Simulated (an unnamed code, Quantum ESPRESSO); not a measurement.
# puckered SnS, 1 layer: response to a perpendicular field, part 4 of 6

Wanted: polarisability and gap of puckered SnS, 1 layer against a perpendicular field.

Quantum ESPRESSO 7.5; plane-wave DFT, PBE, GBRV ultrasoft pseudopotentials; geometry and cross-check by the unnamed code with PAW datasets.

So far. Step 5 (Band structure: no field): Along this path the valence top lies near X and the conduction bottom near Y. Step 6 (SCF with pw.x: field 0.1 V/Å): The dipole goes from -0.0000 to 0.0521 e Å, 0.5213 e Å per V/Å.

### 7. Potential by pp.x

f1.pot.in

```
&inputpp
  prefix = 'f1'
  outdir = './out'
  filplot = 'f1.pot.dat'
  plot_num = 11
/
```

Command:

```sh
$ OMP_NUM_THREADS=1 mpirun -n 4 pp.x -in f1.pot.in > f1.pot.out
```

This step gave:

```
slope of the potential above                                          : 0.1000 eV/Å
upper vacuum line continued to the top atoms, over the valence top    : 4.545 eV
slope of the potential below                                          : 0.09995 eV/Å
lower vacuum line continued to the bottom atoms, over the valence top : 4.794 eV
```

The slope in the vacuum is 0.100 eV/Å for an applied 0.10 V/Å, as it should be.

### 8. Ground state: field 0.2 V/Å

f2.in

```
&control
  prefix = 'f2'
  outdir = './out'
  pseudo_dir = './pseudo'
  calculation = 'scf'
  tprnfor = .true.
  tefield = .true.
  dipfield = .true.
/
&system
  ibrav = 0
  nat = 4
  ntyp = 2
  ecutwfc = 40
  ecutrho = 200
  occupations = 'smearing'
  smearing = 'fd'
  degauss = 0.004
  edir = 3
  emaxpos = 0.97
  eopreg = 0.04
  eamp = 0.00388938
/
&electrons
  conv_thr = 1e-09
  mixing_beta = 0.4
  electron_maxstep = 120
  mixing_mode = 'plain'
  startingpot = 'file'
/
ATOMIC_SPECIES
  Sn  118.7100  sn_pbe_v1.4.uspp.F.UPF
  S   32.0600  s_pbe_v1.4.uspp.F.UPF
CELL_PARAMETERS angstrom
  4.33065913494212 0.00000000000000 -0.00000000000000
  0.00000000000000 4.07062649005244 0.00000000000000
  -0.00000000000000 0.00000000000000 19.63760000000000
ATOMIC_POSITIONS crystal
  Sn  0.042020354703 0.000000000000 0.427218646861
  S   0.457979355459 0.500000000000 0.442067121263
  S   0.957979596853 0.000000000000 0.557932907100
  Sn  0.542020692985 0.500000000000 0.572781324776
K_POINTS automatic
  8 8 1 0 0 0
```

Command:

```sh
$ cp -r out/f0.save out/f2.save
$ OMP_NUM_THREADS=1 mpirun -n 4 pw.x -nk 4 -in f2.in > f2.out
```

The log of the run:

```text
[banner, memory and clock lines left out]
Program PWSCF v.7.5 starts
[...]
number of electrons       =        40.00
     number of Kohn-Sham states=           24
     kinetic-energy cutoff     =      40.0000  Ry
     charge density cutoff     =     200.0000  Ry
[...]
number of k points=    34  Fermi-Dirac smearing, width (Ry)=  0.0040
[...]
Dense  grid:   111665 G-vectors     FFT dimensions: (  40,  36, 180)
[...]
The initial density is read from file :
[...]
negative rho (up, down):  7.476E-05 0.000E+00
[...]
Starting wfcs are   26 randomized atomic wfcs
[...]
negative rho (up, down):  7.318E-05 0.000E+00
[...]
estimated scf accuracy    <       0.03777853 Ry
[...]
negative rho (up, down):  7.277E-05 0.000E+00
[...]
estimated scf accuracy    <       0.18013496 Ry
[...]
negative rho (up, down):  7.262E-05 0.000E+00
[...]
estimated scf accuracy    <       0.00047176 Ry
[...]
negative rho (up, down):  7.311E-05 0.000E+00
[...]
estimated scf accuracy    <       0.00013488 Ry
[...]
negative rho (up, down):  7.385E-05 0.000E+00
[...]
estimated scf accuracy    <       0.00000690 Ry
[...]
negative rho (up, down):  7.399E-05 0.000E+00
[...]
estimated scf accuracy    <       0.00000674 Ry
[...]
negative rho (up, down):  7.418E-05 0.000E+00
[...]
estimated scf accuracy    <       0.00000094 Ry
[...]
negative rho (up, down):  7.423E-05 0.000E+00
[...]
estimated scf accuracy    <       0.00000053 Ry
[...]
negative rho (up, down):  7.427E-05 0.000E+00
[...]
estimated scf accuracy    <       0.00000011 Ry
[...]
negative rho (up, down):  7.428E-05 0.000E+00
[...]
estimated scf accuracy    <       0.00000001 Ry
[...]
negative rho (up, down):  7.428E-05 0.000E+00
[...]
estimated scf accuracy    <          1.8E-09 Ry
[...]
negative rho (up, down):  7.427E-05 0.000E+00
[...]
Computed dipole along edir(3) :
        Dipole                0.1974 Ry au,          0.5017 Debye
        Dipole field          0.0011 Ry au,
        E field amplitude [Ha a.u.]:  3.8894E-03
        Potential amp.        0.2015 Ry
        Total length         35.6253 bohr
[...]
the Fermi energy is    -0.3348 ev
!    total energy              =    -366.79384229 Ry
     estimated scf accuracy    <          4.7E-11 Ry
     smearing contrib. (-TS)   =      -0.00000001 Ry
     internal energy E=F+TS    =    -366.79384229 Ry
[...]
one-electron contribution =   -1236.36849825 Ry
     hartree contribution      =     630.02125752 Ry
     xc contribution           =    -102.75973675 Ry
     ewald contribution        =     342.31446114 Ry
     electric field correction =      -0.00132593 Ry
     convergence has been achieved in  12 iterations
     negative rho (up, down):  7.427E-05 0.000E+00
[...]
Total force =     0.004482     Total SCF correction =     0.000013
[...]
```

This step gave:

| Item | Value |
| --- | --- |
| free energy | -4990.4845 eV |
| Fermi energy | -0.3348 eV |
| dipole along the normal | 0.1045 e·Å |
| valence top, on the run's zero | -1.114 eV |
| conduction bottom, on the run's zero | 0.4503 eV |
| gap by band count | 1.565 eV |

The dipole goes from -0.0000 to 0.1045 e Å, 0.5223 e Å per V/Å.

### 9. Electrostatic potential

f2.pot.in

```
&inputpp
  prefix = 'f2'
  outdir = './out'
  filplot = 'f2.pot.dat'
  plot_num = 11
/
```

Command:

```sh
$ OMP_NUM_THREADS=1 mpirun -n 4 pp.x -in f2.pot.in > f2.pot.out
```

This step gave:

```
slope of the potential above                                          : 0.2000 eV/Å
upper vacuum line continued to the top atoms, over the valence top    : 4.422 eV
slope of the potential below                                          : 0.1999 eV/Å
lower vacuum line continued to the bottom atoms, over the valence top : 4.922 eV
```

The slope in the vacuum is 0.200 eV/Å for an applied 0.20 V/Å, as it should be.

### 10. Bands along a path: field 0.2 V/Å

f2.bands.in

```
&control
  prefix = 'f2.bands'
  outdir = './out'
  pseudo_dir = './pseudo'
  calculation = 'bands'
  tefield = .true.
  dipfield = .true.
/
&system
  ibrav = 0
  nat = 4
  ntyp = 2
  ecutwfc = 40
  ecutrho = 200
  occupations = 'smearing'
  smearing = 'fd'
  degauss = 0.004
  edir = 3
  emaxpos = 0.97
  eopreg = 0.04
  eamp = 0.00388938
  nbnd = 26
/
&electrons
  conv_thr = 1e-07
  mixing_beta = 0.4
  electron_maxstep = 120
  mixing_mode = 'local-TF'
/
ATOMIC_SPECIES
  Sn  118.7100  sn_pbe_v1.4.uspp.F.UPF
  S   32.0600  s_pbe_v1.4.uspp.F.UPF
CELL_PARAMETERS angstrom
  4.33065913494212 0.00000000000000 -0.00000000000000
  0.00000000000000 4.07062649005244 0.00000000000000
  -0.00000000000000 0.00000000000000 19.63760000000000
ATOMIC_POSITIONS crystal
  Sn  0.042020354703 0.000000000000 0.427218646861
  S   0.457979355459 0.500000000000 0.442067121263
  S   0.957979596853 0.000000000000 0.557932907100
  Sn  0.542020692985 0.500000000000 0.572781324776
K_POINTS crystal_b
5
  0.0000000000 0.0000000000 0.0000000000 14
  0.5000000000 0.0000000000 0.0000000000 14
  0.5000000000 0.5000000000 0.0000000000 14
  0.0000000000 0.5000000000 0.0000000000 14
  0.0000000000 0.0000000000 0.0000000000 1
```

Command:

```sh
$ cp -r out/f2.save out/f2.bands.save
$ cp out/f2.xml out/f2.bands.xml
$ OMP_NUM_THREADS=1 mpirun -n 4 pw.x -nk 4 -in f2.bands.in > f2.bands.out
```

The log of the run:

```text
[banner, memory and clock lines left out]
Program PWSCF v.7.5 starts
[citation notice left out]

[...]
bravais-lattice index     =            0
     lattice parameter (alat)  =       8.1838  a.u.
     unit-cell volume          =    2336.1475 (a.u.)^3
     number of atoms/cell      =            4
     number of atomic types    =            2
     number of electrons       =        40.00
     number of Kohn-Sham states=           26
     kinetic-energy cutoff     =      40.0000  Ry
     charge density cutoff     =     200.0000  Ry
     Exchange-correlation=  SLA  PW   PBX  PBC
                           (   1   4   3   4   0   0   0)

[...]
PseudoPot. # 1 for Sn read from file:
     ./pseudo/sn_pbe_v1.4.uspp.F.UPF
     Pseudo is Ultrasoft + core correction, Zval = 14.0
     Generated by new atomic code, or converted to UPF format
     Using radial grid of  891 points,  6 beta functions with:
                l(1) =   0
                l(2) =   0
                l(3) =   1
                l(4) =   1
                l(5) =   2
                l(6) =   2
     Q(r) pseudized with  8 coefficients,  rinner =    1.350   1.350   1.350
                                                       1.350   1.350

     PseudoPot. # 2 for S  read from file:
     ./pseudo/s_pbe_v1.4.uspp.F.UPF
     Pseudo is Ultrasoft + core correction, Zval =  6.0
     Generated by new atomic code, or converted to UPF format
     Using radial grid of  907 points,  6 beta functions with:
                l(1) =   0
                l(2) =   0
                l(3) =   1
                l(4) =   1
                l(5) =   2
                l(6) =   2
     Q(r) pseudized with  8 coefficients,  rinner =    1.300   1.300   1.300
                                                       1.300   1.300

     atomic species   valence    mass     pseudopotential
     Sn               14.00   118.71000     Sn( 1.00)
     S                 6.00    32.06000     S ( 1.00)

     No symmetry found

[...]
number of k points=    57  Fermi-Dirac smearing, width (Ry)=  0.0040
[...]
Dense  grid:   111665 G-vectors     FFT dimensions: (  40,  36, 180)

     Smooth grid:    79995 G-vectors     FFT dimensions: (  36,  32, 150)

     The potential is recalculated from file :
     ./out/f2.bands.save/charge-density

     negative rho (up, down):  7.427E-05 0.000E+00

     Adding external electric field

     Computed dipole along edir(3) :
        Dipole                0.1974 Ry au,          0.5017 Debye
        Dipole field          0.0011 Ry au,

        E field amplitude [Ha a.u.]:  3.8894E-03
        Potential amp.        0.2015 Ry
        Total length         35.6253 bohr

     Starting wfcs are   26 randomized atomic wfcs

     Band Structure Calculation
     Davidson diagonalization with overlap

     ethr =  2.50E-10,  avg # of iterations = 48.5

     End of band structure calculation

          k = 0.0000 0.0000 0.0000 ( 10029 PWs)   bands (ev):

   -22.0775 -22.0634 -22.0406 -22.0322 -22.0218 -22.0034 -21.9970 -21.9917
   -21.9641 -21.9579 -14.2685 -12.8771  -7.4013  -5.4732  -4.6912  -4.1659
    -4.0489  -2.7885  -2.7540  -1.2476   0.6189   2.2768   2.5354   2.9010
     3.2588   3.5192

          k = 0.0357 0.0000 0.0000 ( 10015 PWs)   bands (ev):

   -22.0774 -22.0634 -22.0405 -22.0321 -22.0219 -22.0033 -21.9970 -21.9916
   -21.9641 -21.9580 -14.2628 -12.8779  -7.4184  -5.5163  -4.6760  -4.1460
    -4.0413  -2.7852  -2.7191  -1.2580   0.6304   2.2865   2.5343   2.8535
     3.2751   3.4803

[...]
```

This step gave:

| Quantity | Value |
| --- | --- |
| valence top, on the run's zero | -1.103 eV |
| conduction bottom, on the run's zero | 0.4110 eV |
| gap by band count | 1.514 eV |

Band numbers count within the set of bands kept for display. The electronic bands at the labelled points (eV, zero at the highest filled level of the SCF mesh; v1 is the highest filled band, c1 the lowest empty one):

| point | v4 | v3 | v2 | v1 | c1 | c2 | c3 | c4 |
| --- | --- | --- | --- | --- | --- | --- | --- | --- |
| Γ | -2.93 | -1.67 | -1.64 | -0.13 | 1.73 | 3.39 | 3.65 | 4.02 |
| halfway | -2.35 | -1.57 | -0.56 | -0.52 | 2.25 | 2.38 | 3.40 | 3.50 |
| X | -1.84 | -1.82 | -0.32 | -0.27 | 1.94 | 1.98 | 3.11 | 3.15 |
| halfway | -2.22 | -2.21 | -1.10 | -1.06 | 2.83 | 2.87 | 3.96 | 3.99 |
| S | -3.17 | -3.16 | -1.42 | -1.41 | 3.60 | 3.66 | 4.48 | 4.52 |
| halfway | -2.33 | -2.32 | -1.20 | -1.17 | 2.68 | 2.69 | 3.84 | 3.88 |
| Y | -1.83 | -1.81 | -0.54 | -0.49 | 1.79 | 1.83 | 2.81 | 2.85 |
| halfway | -2.46 | -1.60 | -0.77 | -0.46 | 2.23 | 2.38 | 3.31 | 3.64 |
| Γ | -2.93 | -1.67 | -1.64 | -0.13 | 1.73 | 3.39 | 3.65 | 4.02 |

Upper empty bands that drop with the field can be states of the vacuum, held by the sawtooth; they depend on the cell's width.

Along this path the valence top lies near X and the conduction bottom near Y.

### 11. Self-consistent run: field 0.4 V/Å

f3.in, as its differences from the input of step 8:

```diff
@@ -1,3 +1,3 @@
 &control
-  prefix = 'f2'
+  prefix = 'f3'
   outdir = './out'
@@ -21,3 +21,3 @@
   eopreg = 0.04
-  eamp = 0.00388938
+  eamp = 0.00777876
 /
```

Command:

```sh
$ cp -r out/f0.save out/f3.save
$ OMP_NUM_THREADS=1 mpirun -n 4 pw.x -nk 4 -in f3.in > f3.out
```

The log of the run:

```text
[banner, memory and clock lines left out]
Program PWSCF v.7.5 starts
[...]
number of electrons       =        40.00
     number of Kohn-Sham states=           24
     kinetic-energy cutoff     =      40.0000  Ry
     charge density cutoff     =     200.0000  Ry
[...]
number of k points=    34  Fermi-Dirac smearing, width (Ry)=  0.0040
[...]
Dense  grid:   111665 G-vectors     FFT dimensions: (  40,  36, 180)
[...]
The initial density is read from file :
[...]
negative rho (up, down):  7.476E-05 0.000E+00
[...]
Starting wfcs are   26 randomized atomic wfcs
[...]
negative rho (up, down):  6.844E-05 0.000E+00
[...]
estimated scf accuracy    <       0.15818381 Ry
[...]
negative rho (up, down):  6.609E-05 0.000E+00
[...]
estimated scf accuracy    <       0.94720824 Ry
[...]
negative rho (up, down):  6.627E-05 0.000E+00
[...]
estimated scf accuracy    <       0.00155601 Ry
[...]
negative rho (up, down):  6.803E-05 0.000E+00
[...]
estimated scf accuracy    <       0.00098681 Ry
[...]
negative rho (up, down):  7.050E-05 0.000E+00
[...]
estimated scf accuracy    <       0.00008529 Ry
[...]
negative rho (up, down):  7.118E-05 0.000E+00
[...]
estimated scf accuracy    <       0.00006552 Ry
[...]
negative rho (up, down):  7.232E-05 0.000E+00
[...]
estimated scf accuracy    <       0.00002381 Ry
[...]
negative rho (up, down):  7.253E-05 0.000E+00
[...]
estimated scf accuracy    <       0.00000125 Ry
[...]
negative rho (up, down):  7.261E-05 0.000E+00
[...]
estimated scf accuracy    <       0.00000099 Ry
[...]
negative rho (up, down):  7.266E-05 0.000E+00
[...]
estimated scf accuracy    <       0.00000001 Ry
[...]
negative rho (up, down):  7.268E-05 0.000E+00
[...]
estimated scf accuracy    <       0.00000001 Ry
[...]
negative rho (up, down):  7.269E-05 0.000E+00
[...]
Computed dipole along edir(3) :
        Dipole                0.3952 Ry au,          1.0045 Debye
        Dipole field          0.0021 Ry au,
        E field amplitude [Ha a.u.]:  7.7788E-03
        Potential amp.        0.4028 Ry
        Total length         35.6253 bohr
[...]
the Fermi energy is    -0.3142 ev
!    total energy              =    -366.79614668 Ry
     estimated scf accuracy    <          4.1E-10 Ry
     smearing contrib. (-TS)   =      -0.00000001 Ry
     internal energy E=F+TS    =    -366.79614667 Ry
[...]
one-electron contribution =   -1236.34675446 Ry
     hartree contribution      =     630.00060664 Ry
     xc contribution           =    -102.75915189 Ry
     ewald contribution        =     342.31446114 Ry
     electric field correction =      -0.00530810 Ry
     convergence has been achieved in  12 iterations
     negative rho (up, down):  7.269E-05 0.000E+00
[...]
Total force =     0.008999     Total SCF correction =     0.000144
[...]
```

This step gave:

- free energy: -4990.5158 eV
- Fermi energy: -0.3142 eV
- dipole along the normal: 0.2091 e·Å
- valence top, on the run's zero: -1.092 eV
- conduction bottom, on the run's zero: 0.4698 eV
- gap by band count: 1.561 eV

The dipole goes from -0.0000 to 0.2091 e Å, 0.5228 e Å per V/Å.

### 12. Potential by pp.x

f3.pot.in

```
&inputpp
  prefix = 'f3'
  outdir = './out'
  filplot = 'f3.pot.dat'
  plot_num = 11
/
```

Command:

```sh
$ OMP_NUM_THREADS=1 mpirun -n 4 pp.x -in f3.pot.in > f3.pot.out
```

This step gave:

* slope of the potential above: 0.4000 eV/Å
* upper vacuum line continued to the top atoms, over the valence top: 4.180 eV
* slope of the potential below: 0.3999 eV/Å
* lower vacuum line continued to the bottom atoms, over the valence top: 5.182 eV

The slope in the vacuum is 0.400 eV/Å for an applied 0.40 V/Å, as it should be.

Each curve counts from the valence top of its own run.

The runs together. The potential energy by z:

| z (Å) | potential at 0 V/Å (eV) | potential at 0.1 V/Å (eV) | potential at 0.2 V/Å (eV) | potential at 0.4 V/Å (eV) |
| --- | --- | --- | --- | --- |
| 0 | 4.67 | 4.31 | 3.96 | 3.25 |
| 1 | 4.67 | 4.06 | 3.44 | 2.23 |
| 2 | 4.67 | 4.16 | 3.64 | 2.63 |
| 3 | 4.67 | 4.26 | 3.84 | 3.03 |
| 4 | 4.67 | 4.36 | 4.04 | 3.43 |
| 5 | 4.67 | 4.45 | 4.24 | 3.82 |
| 6 | 4.61 | 4.50 | 4.38 | 4.15 |
| 7 | 3.79 | 3.76 | 3.72 | 3.65 |
| 8 | -6.51 | -6.52 | -6.53 | -6.55 |
| 9 | -8.52 | -8.53 | -8.54 | -8.55 |
| 10 | 1.88 | 1.88 | 1.88 | 1.88 |
| 11 | -14.0 | -14.0 | -14.0 | -14.0 |
| 12 | -0.513 | -0.500 | -0.487 | -0.461 |
| 13 | 4.35 | 4.41 | 4.47 | 4.60 |
| 14 | 4.65 | 4.80 | 4.95 | 5.27 |
| 15 | 4.67 | 4.92 | 5.17 | 5.68 |
| 16 | 4.67 | 5.02 | 5.37 | 6.08 |
| 17 | 4.67 | 5.12 | 5.57 | 6.48 |
| 18 | 4.67 | 5.22 | 5.77 | 6.88 |
| 19 | 4.67 | 5.31 | 5.95 | 7.23 |

[end of part 4 of 6]

[Logs are printed without paths, hosts, clocks, repeated set-up lines and the standing remarks that a program may print on its own settings, such as how far it seeks lower states.]

[Hosts, paths, dates, database ids (printed as entryN), source tags and the programs' standing remarks are cut or masked in the printed files.]

[Maps of the electrostatic potential energy from the unnamed code leave out the sawtooth potential of an applied field or a dipole correction, so their vacuum need not be flat; planar profiles and work functions include it.]
